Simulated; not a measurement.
# Cs on Ag(111): change of the work function, part 2 of 5

How does one ordered layer of Cs (top site) change the work function of Ag(111), and what dipole does each adsorbate carry?

Plane-wave DFT, PBE-D3(BJ), built-in PAW (the session's first sound run).

So far, work function, upper face (eV): step 2 (the clean slab) 4.46.

## 3. The covered slab

System of this step: Cs/Ag(111). The cell holds 17 atoms: 16 Ag and 1 Cs. Cell: a = 5.784 Å, b = 5.784 Å, c = 29.124 Å, α = 90.0°, β = 90.0°, γ = 60.0°. Vacuum lies along c.

The clean slab as it ended is repeated in the plane and the adsorbate is set on one face; the cell's size fixes the coverage, and the k-mesh shrinks with it to keep the sampling density about even. Adsorbate and upper layers relax, since the dipole depends on the height.

Contents of input.yaml:

```yaml
crystal:
  lattice:
    - [5.7841334702, 1.0e-10, 0.0]
    - [2.892066735, 5.0092065241, 0.0]
    - [0.0, 0.0, 29.1243975526]
  atoms:
    - { symbol: Ag, position: [0.0, 0.0, 0.3090192676] }
    - { symbol: Ag, position: [0.1666666667, 0.1666666667, 0.3900977722] }
    - { symbol: Ag, position: [0.3333333333, 0.3333333333, 0.4698085054] }
    - { symbol: Ag, position: [0.0, 0.0, 0.5507374882] }
    - { symbol: Ag, position: [0.0, 0.5, 0.3090192676] }
    - { symbol: Ag, position: [0.1666666667, 0.6666666667, 0.3900977722] }
    - { symbol: Ag, position: [0.3333333333, 0.8333333333, 0.4698085054] }
    - { symbol: Ag, position: [0.0, 0.5, 0.5507374882] }
    - { symbol: Ag, position: [0.5, 0.0, 0.3090192676] }
    - { symbol: Ag, position: [0.6666666667, 0.1666666667, 0.3900977722] }
    - { symbol: Ag, position: [0.8333333333, 0.3333333333, 0.4698085054] }
    - { symbol: Ag, position: [0.5, 0.0, 0.5507374882] }
    - { symbol: Ag, position: [0.5, 0.5, 0.3090192676] }
    - { symbol: Ag, position: [0.6666666667, 0.6666666667, 0.3900977722] }
    - { symbol: Ag, position: [0.8333333333, 0.8333333333, 0.4698085054] }
    - { symbol: Ag, position: [0.5, 0.5, 0.5507374882] }
    - { symbol: Cs, position: [0.0, 0.0, 0.6909807324] }
kpoints:
  mp_grid: { grid: [6, 6, 1] }
hamiltonian:
  xc: pbe
  dispersion: d3bj
scf:
  occupations: { method: fermi_dirac, width: 0.1 }
  convergence: { dr2_threshold: 1.0e-08 }
efield:
  axis: 3
  dipole_correction: true
  ramp_position: 0.97
  ramp_width: 0.06
relax:
  f_tol: 0.02
  max_steps: 60
  constraints: [{ sites: [0, 1, 4, 5, 8, 9, 12, 13] }]
output:
  bader: true
  dos: { projected: true, e_range: [-8, 4] }
  write_potential: true
  write_density: true
  volumetric_format: npy
  elf: true
```

The run is started by

```bash
dft run input.yaml --threads 4 --pin off --max-ram 6144MiB --backend cpu --events-out ev --progress --plain --runs-dir out
```

Numbers of over 12 decimals in the logs are rounded to 6 here.

The log of the run:

```text
[...]
Crystal: 17 atoms, lattice volume = 843.848 Å³
Basis set: ecut = 420 eV, 16573 PW (Γ), exchange–correlation on 80×80×400 points (8 copies of the dense FFT grid, shifted against one another)
Bands: 188, of which v1, the nominal top of the filled ones, is band 157 counted from 1 (156 counted from 0)
Symmetry: 6 space group operations
[...]
k-points: 7 of 36 (time reversal used)
[...]
SCF iter   1: F=—  HF=-127124.906018 eV  |F-HF|=—  |Δ(HF+E_count)|=         —  Δρ=1.99e-3  dr2=6.61e-1  ethr=1.77e-3  p=0.359 e·Å  D=7.70e-2 V/Å  ΔV_dip=-2.24 eV  dr2_dipole=7.11e-2  V_vac-E_F(+/−)=2.10/4.34 eV  ⟨swp⟩=6.7  Hψ=5269  notcnv=0  defer=67
[...]
SCF iter  13: F=-127124.874326 eV  HF=-127124.874326 eV  |F-HF|=9.31e-10  |Δ(HF+E_count)|=   4.64e-9  Δρ=2.66e-7  dr2=1.37e-9  ethr=3.19e-12  p=0.354 e·Å  D=7.58e-2 V/Å  ΔV_dip=-2.21 eV  dr2_dipole=1.38e-10  V_vac-E_F(+/−)=2.16/4.37 eV  ⟨swp⟩=15.1  Hψ=8994  notcnv=0
SCF 1 converged in 13 iterations: F = -127124.874326 eV  dr2 = 1.37e-9
[...]
relax step   1: F+E_penalty+E_count = -127124.87432621 eV  Δ(F+E_penalty+E_count) = +0.000e0 eV  max|allowed force component| = 4.960e-1 eV/Å  Δτ_max = 0.0000 Å  (13 SCF iters, accepted)
[...]
SCF iter   9: F=-127124.920615 eV  HF=-127124.920615 eV  |F-HF|=4.95e-10  |Δ(HF+E_count)|=   2.18e-9  Δρ=5.28e-7  dr2=4.26e-9  ethr=3.19e-12  p=0.357 e·Å  D=7.66e-2 V/Å  ΔV_dip=-2.23 eV  dr2_dipole=3.80e-10  V_vac-E_F(+/−)=2.14/4.37 eV  ⟨swp⟩=12.9  Hψ=8522  notcnv=0
SCF 2 converged in 9 iterations: F = -127124.920615 eV  dr2 = 4.26e-9
relax step   2: F+E_penalty+E_count = -127124.92061480 eV  Δ(F+E_penalty+E_count) = -4.629e-2 eV  max|allowed force component| = 5.048e-1 eV/Å  Δτ_max = 0.0918 Å  (9 SCF iters, accepted)
SCF iter   1: F=—  HF=-127125.030412 eV  |F-HF|=—  |Δ(HF+E_count)|=         —  Δρ=6.93e-4  dr2=1.11e-2  ethr=4.66e-5  p=0.357 e·Å  D=7.66e-2 V/Å  ΔV_dip=-2.23 eV  dr2_dipole=2.27e-3  V_vac-E_F(+/−)=2.14/4.37 eV  ⟨swp⟩=6.1  Hψ=3084  notcnv=0  defer=84
[...]
SCF iter  10: F=-127125.029079 eV  HF=-127125.029079 eV  |F-HF|=4.37e-10  |Δ(HF+E_count)|=   2.97e-9  Δρ=3.27e-7  dr2=2.13e-9  ethr=3.19e-12  p=0.367 e·Å  D=7.87e-2 V/Å  ΔV_dip=-2.29 eV  dr2_dipole=8.73e-10  V_vac-E_F(+/−)=2.09/4.38 eV  ⟨swp⟩=13.1  Hψ=8671  notcnv=0
SCF 3 converged in 10 iterations: F = -127125.029079 eV  dr2 = 2.13e-9
[...]
relax step   3: F+E_penalty+E_count = -127125.02907892 eV  Δ(F+E_penalty+E_count) = -1.085e-1 eV  max|allowed force component| = 4.868e-1 eV/Å  Δτ_max = 0.1952 Å  (10 SCF iters, accepted)
[...]
relax step   4: F+E_penalty+E_count = -127125.12198947 eV  Δ(F+E_penalty+E_count) = -9.291e-2 eV  max|allowed force component| = 4.167e-1 eV/Å  Δτ_max = 0.1950 Å  (10 SCF iters, accepted)
[...]
relax step   5: F+E_penalty+E_count = -127125.19382316 eV  Δ(F+E_penalty+E_count) = -7.183e-2 eV  max|allowed force component| = 2.863e-1 eV/Å  Δτ_max = 0.1950 Å  (10 SCF iters, accepted)
[...]
relax step   6: F+E_penalty+E_count = -127125.23699033 eV  Δ(F+E_penalty+E_count) = -4.317e-2 eV  max|allowed force component| = 1.041e-1 eV/Å  Δτ_max = 0.1950 Å  (9 SCF iters, accepted)
[...]
relax step   7: F+E_penalty+E_count = -127125.24565824 eV  Δ(F+E_penalty+E_count) = -8.668e-3 eV  max|allowed force component| = 2.677e-2 eV/Å  Δτ_max = 0.1301 Å  (9 SCF iters, accepted)
SCF iter   1: F=—  HF=-127125.246165 eV  |F-HF|=—  |Δ(HF+E_count)|=         —  Δρ=8.44e-5  dr2=1.79e-4  ethr=5.02e-7  p=0.418 e·Å  D=8.96e-2 V/Å  ΔV_dip=-2.61 eV  dr2_dipole=8.20e-6  V_vac-E_F(+/−)=1.79/4.40 eV  ⟨swp⟩=3.1  Hψ=2466  notcnv=0  defer=104
[...]
SCF iter   7: F=-127125.245901 eV  HF=-127125.245901 eV  |F-HF|=1.83e-9  |Δ(HF+E_count)|=   8.21e-9  Δρ=4.43e-7  dr2=3.18e-9  ethr=3.19e-12  p=0.416 e·Å  D=8.92e-2 V/Å  ΔV_dip=-2.60 eV  dr2_dipole=4.31e-10  V_vac-E_F(+/−)=1.80/4.40 eV  ⟨swp⟩=11.7  Hψ=8493  notcnv=0
SCF 8 converged in 7 iterations: F = -127125.245901 eV  dr2 = 3.18e-9
relax step   8: F+E_penalty+E_count = -127125.24590133 eV  Δ(F+E_penalty+E_count) = -2.431e-4 eV  max|allowed force component| = 1.347e-2 eV/Å  Δτ_max = 0.0170 Å  (7 SCF iters, accepted)
NSCF: frozen V_eff on 7 k-points
[...]
WARN: The output density's exchange-correlation potential varies sharply where the density is thin. Do not read a vacuum level from v_tot or v_xc, or from such a field of the output density. On a cell that repeats whose density bears no net charge and no dipole along the vacuum's axis use v_es (v_loc + v_h of the components); under efield.dipole_correction with no amplitude use v_es + v_field, which holds any externa [...]
SCF converged after 7 iterations
Free energy (F): -127125.245901 eV
[...]
Internal energy: -127125.043444 eV  (E = F + TS)
E sigma→0 (E₀):  -127125.144673 eV
Entropy (-TS):   -0.202458 eV (-11.909 meV/atom)
Fermi energy:    4.267056 eV
Dipole field:    D = 0.089156 V/Å  (p = 0.415769 e·Å, saw-weighted, corrected)
Work function:   Φ+ = 1.8034 eV   Φ− = 4.4001 eV
[...]
--- Forces (eV/Å), atoms counted from 1 ---
  atom   1  Ag     0.00000000    -0.00000000     0.02090790
  atom   2  Ag     0.02932909     0.01693316     0.00931947
  atom   3  Ag     0.00000000     0.00000000     0.00093549
  atom   4  Ag    -0.00000000     0.00000000     0.01347092
  atom   5  Ag     0.00188811    -0.00109010     0.01248968
  atom   6  Ag     0.00000000    -0.03386631     0.00931947
  atom   7  Ag     0.00073508    -0.00042440    -0.00037776
  atom   8  Ag     0.00000379    -0.00000219    -0.00259718
  atom   9  Ag    -0.00000000     0.00218020     0.01248968
  atom  10  Ag    -0.02932909     0.01693316     0.00931947
  atom  11  Ag    -0.00000000     0.00084880    -0.00037776
  atom  12  Ag    -0.00000000     0.00000438    -0.00259718
  atom  13  Ag    -0.00188811    -0.00109010     0.01248968
  atom  14  Ag     0.00000000     0.00000000    -0.08676521
  atom  15  Ag    -0.00073508    -0.00042440    -0.00037776
  atom  16  Ag    -0.00000379    -0.00000219    -0.00259718
  atom  17  Cs     0.00000000    -0.00000000    -0.00503802
  max |Σ_I F_I| component: 1.37e-5 eV/Å
--- Band table (eV; the first three rows and the last of 7) ---
  k-point 0: bands = [... 153 lower, 4.2321, 4.2321, 4.2583, 4.5866, 4.9904, 4.9904, 5.0655, 5.4946, ... 27 higher]
  k-point 1: bands = [... 153 lower, 3.5584, 4.0504, 4.0626, 4.2026, 4.7009, 4.7131, 4.8245, 4.9381, ... 27 higher]
  k-point 2: bands = [... 153 lower, 3.6317, 3.7793, 3.8830, 3.8985, 4.5670, 4.5806, 4.7884, 5.5162, ... 27 higher]
  k-point 6: bands = [... 153 lower, 1.7166, 3.1588, 3.1879, 3.2169, 5.1848, 5.1988, 5.2797, 5.7453, ... 27 higher]
--- Relaxed structure (8 steps of the walk, 8 accepted, 0 SCFs on fresh bases) ---
  F+E_penalty+E_count = -127125.24590133 eV   max|allowed force component| = 1.347e-2 eV/Å
  atoms:
    - { symbol: Ag, position: [0.0, 0.0, 0.309019] }
    - { symbol: Ag, position: [0.166667, 0.166667, 0.390098] }
    - { symbol: Ag, position: [0.333333, 0.333333, 0.470918] }
    - { symbol: Ag, position: [0, 0, 0.546160] }
    - { symbol: Ag, position: [0.0, 0.5, 0.309019] }
    - { symbol: Ag, position: [0.166667, 0.666667, 0.390098] }
    - { symbol: Ag, position: [0.336620, 0.831690, 0.469457] }
    - { symbol: Ag, position: [-0.000453832, 0.500227, 0.552948] }
    - { symbol: Ag, position: [0.5, 0.0, 0.309019] }
    - { symbol: Ag, position: [0.666667, 0.166667, 0.390098] }
    - { symbol: Ag, position: [0.831690, 0.336620, 0.469457] }
    - { symbol: Ag, position: [0.500227, -0.000453832, 0.552948] }
    - { symbol: Ag, position: [0.5, 0.5, 0.309019] }
    - { symbol: Ag, position: [0.666667, 0.666667, 0.390098] }
    - { symbol: Ag, position: [0.831690, 0.831690, 0.469457] }
    - { symbol: Ag, position: [0.500227, 0.500227, 0.552948] }
    - { symbol: Cs, position: [0, 0, 0.657159] }
--- Bader charges: 17 sites ---
  site symbol  charge [e]  shift [e]
     0     Ag     -0.0182     0.0000
     1     Ag      0.0179     0.0000
     2     Ag      0.0116     0.0000
     3     Ag     -0.1197     0.0000
     4     Ag     -0.0163     0.0000
     5     Ag      0.0179     0.0000
     6     Ag      0.0054     0.0000
     7     Ag     -0.1501     0.0000
     8     Ag     -0.0163     0.0000
     9     Ag      0.0179     0.0000
    10     Ag      0.0054     0.0000
    11     Ag     -0.1501     0.0000
    12     Ag     -0.0163     0.0000
    13     Ag      0.0154     0.0000
    14     Ag      0.0054     0.0000
    15     Ag     -0.1501     0.0000
    16     Cs      0.5401     0.0000
  estimated error of the sums over rays = 2.5e-4 e
```

Run time: 2.1 min. Hardware: 4 threads of Intel Xeon 6975P-C (Granite Rapids), shared host; peak memory 3.7 GiB.

Step by step:

```
step  energy less that of the first step (eV)  largest force component (eV/Å)
   1                                   0.0000                          0.4960
   2                                  -0.0463                          0.5048
   3                                  -0.1548                          0.4868
   4                                  -0.2477                          0.4167
   5                                  -0.3195                          0.2863
   6                                  -0.3627                          0.1041
   7                                  -0.3713                          0.0268
   8                                  -0.3716                          0.0135
```

Forces are held to the 6 operations that the run works with; a distortion that breaks them can't arise in this run.

The atoms that moved most (Å):

```
atom      dx      dy      dz  length
Cs17   0.000   0.000  -0.985   0.985
 Ag4   0.000   0.000  -0.133   0.133
Ag16   0.002   0.001   0.064   0.064
Ag12   0.000  -0.002   0.064   0.064
 Ag8  -0.002   0.001   0.064   0.064
 Ag3   0.000   0.000   0.032   0.032
Ag15  -0.014  -0.008  -0.010   0.019
Ag11   0.000   0.016  -0.010   0.019
```

This step gave:

```
energy at zero smearing        : -127125.1447 eV
work function, upper face      : 1.803 eV
work function, lower face      : 4.400 eV
dipole along the normal        : 0.4158 e·Å
step between the vacuum levels : -2.597 eV
```

Running mean over 2.361 Å of the planar mean; the ramp of the sawtooth is left out. The electron's electrostatic potential energy less the Fermi level by z:

```
z (Å)  electron's electrostatic potential energy less the Fermi level (eV)
  3.5                                                                 4.40
  4.0                                                                 4.40
  4.5                                                                 4.40
  5.0                                                                 4.39
  5.5                                                                 4.38
  6.0                                                                 4.33
  6.5                                                                 4.14
  7.0                                                                 3.44
  7.5                                                                 1.14
  8.0                                                                -2.31
  8.5                                                                -4.99
  9.0                                                                -5.90
  9.5                                                                -6.05
 10.0                                                                -6.08
 10.5                                                                -6.10
 11.0                                                                -6.12
 11.5                                                                -6.15
 12.0                                                                -6.27
 12.5                                                                -6.34
 13.0                                                                -6.27
 13.5                                                                -6.14
 14.0                                                                -6.11
 14.5                                                                -6.06
 15.0                                                                -6.02
 15.5                                                                -6.01
 16.0                                                                -5.97
 16.5                                                                -5.37
 17.0                                                                -3.38
 17.5                                                                -1.05
 18.0                                                              -0.0899
 18.5                                                               -0.734
 19.0                                                                -1.53
 19.5                                                                -1.68
 20.0                                                                -1.11
 20.5                                                               -0.187
 21.0                                                                0.729
 21.5                                                                 1.28
 22.0                                                                 1.52
 22.5                                                                 1.64
 23.0                                                                 1.71
 23.5                                                                 1.75
 24.0                                                                 1.78
 24.5                                                                 1.79
 25.0                                                                 1.80
 25.5                                                                 1.80
```

The density of states has structure finer than the step of the table below, so its rows give means over 0.25 eV, whole bins alone (the curve runs from -8 to 1.98 eV). Peaks (eV: height): -5.380: 79.1, -5.320: 70.1, -4.690: 85.5, -4.510: 104, -4.000: 72.1, -3.790: 77.8, -3.100: 76.5.

The density of states by energy, zero at the Fermi level; means over each step:

```
energy (eV)  density of states (states/eV a cell)
      -7.75                                     0
      -7.50                                 0.238
      -7.25                                  1.17
      -7.00                                  1.26
      -6.75                                  1.42
      -6.50                                  2.94
      -6.25                                  17.2
      -6.00                                  40.4
      -5.75                                  49.9
      -5.50                                  40.5
      -5.25                                  38.9
      -5.00                                  36.5
      -4.75                                  57.9
      -4.50                                  58.9
      -4.25                                  46.3
      -4.00                                  50.0
      -3.75                                  57.1
      -3.50                                  54.9
      -3.25                                  46.4
      -3.00                                  52.6
      -2.75                                  5.45
      -2.50                                  2.69
      -2.25                                  2.60
      -2.00                                  5.22
      -1.75                                  3.85
      -1.50                                  2.68
      -1.25                                  3.99
      -1.00                                  4.96
      -0.75                                  5.23
      -0.50                                  4.47
      -0.25                                  3.73
       0.00                                  5.51
       0.25                                  7.90
       0.50                                  6.76
       0.75                                  5.74
       1.00                                  6.27
       1.25                                  6.72
       1.50                                  10.6
       1.75                                  7.35
```

Projected DOS per atom over height of the atomic layer and energy from the Fermi level. Layers: Ag4 Ag4 Ag4 Ag4 Cs from below.

Ten even steps from '0' (0.00 states/eV) to '9' (4.11 states/eV), each cell a mean:
```
00000
00000
00002
00001
00001
00000
00000
00000
00000
00000
22210
88870
96790
95590
98890
55550
66560
39840
01100
00000
00000
00000
```
Columns: height of the atomic layer (Å) from 9 to 19.1 (not evenly spaced); rows upwards: energy from the Fermi level (eV) from -7.96 to 1.95.

Electrostatic potential energy in the ca plane at fractional y = 0.000, with atoms of Ag and Cs within 0.2 Å of it. With pseudopotentials it is smooth inside the atoms' cores, unlike the true potential.

Values in eV, 8 rows by 16 columns, each cell a mean:
```
 -5   4   5   6   4  -5 -24  -3  -5 -21 -14   4   6   7   7   7
  4  -6  -2   0  -6   4   0   6   4  -6  -1   5   6   7   7   7
  3  -3   0   1  -4   4  -6   3   7   5   5   6   6   7   7   7
 -7   5   6   6   5  -2 -25 -10   7   7   6   6   7   7   7   7
 -5   4   5   5   4   0 -23  -7   7   6   6   6   7   7   7   7
  4  -6  -2  -1  -7   5   1   5   6   4   4   6   6   7   7   7
  3  -3   0   1  -3   3  -6   4   2 -13  -4   5   6   7   7   7
 -7   5   6   6   5  -8 -26  -5  -7 -20 -16   4   6   7   7   7
```
Columns run along c (16.0 Å, from fractional 0.33 to 0.88 of the cell; values clipped at the 3rd and 97th percentile), rows up along a (5.8 Å). Atoms in or near the plane, at fractional coordinates: Ag at (0.55, 0.00), Ag at (0.55, 0.50), Cs at (0.66, 0.00).

Valence density in the ca plane at fractional y = 0.000, with atoms of Ag and Cs within 0.2 Å of it. It is the smooth field of the valence electrons, not physical close to the nuclei.

Ten steps, logarithmic in the rise over the least value, from '0' (0 e/Å³) to '9' (19 e/Å³), each cell a mean:
```
63111111011111248986311233234310000000000000
32112211111221135664210134443210000000000000
11123321123332112321100012322100000000000000
11124432123432111111100001110000000000000000
11123321123332112232100000000000000000000000
42112211112221124665310000000000000000000000
63111111111111136898510000000000000000000000
63111111011111137998520000000000000000000000
52111111111111125787410000000000000000000000
21122321112321112443210000000000000000000000
11124432123432111121100000000000000000000000
11124432123432111211100011221000000000000000
21122321112321123442100123332100000000000000
52111111111111247875211234343210000000000000
63111110011111258997311243124310000000000000
```
Columns run along c (16.0 Å, from fractional 0.33 to 0.88 of the cell), rows up along a (5.8 Å). Atoms in or near the plane, at fractional coordinates: Ag at (0.55, 0.00), Ag at (0.55, 0.50), Cs at (0.66, 0.00).

[end of part 2 of 5]

[Logs are printed without paths, hosts, clocks, repeated set-up lines and the standing remarks that a program may print on its own settings, such as how far it seeks lower states.]

[Hosts, paths, dates, database ids (printed as entryN), source tags and the programs' standing remarks are cut or masked in the printed files.]

[Maps of the electrostatic potential energy from the program leave out the sawtooth potential of an applied field or a dipole correction, so their vacuum need not be flat; planar profiles and work functions include it.]

[The density of states shown here was stored with 400 of the rows of the run's finer table, so its peaks can read low, often by over a quarter, or be missed, and its means over a window can be off by a tenth or more.]
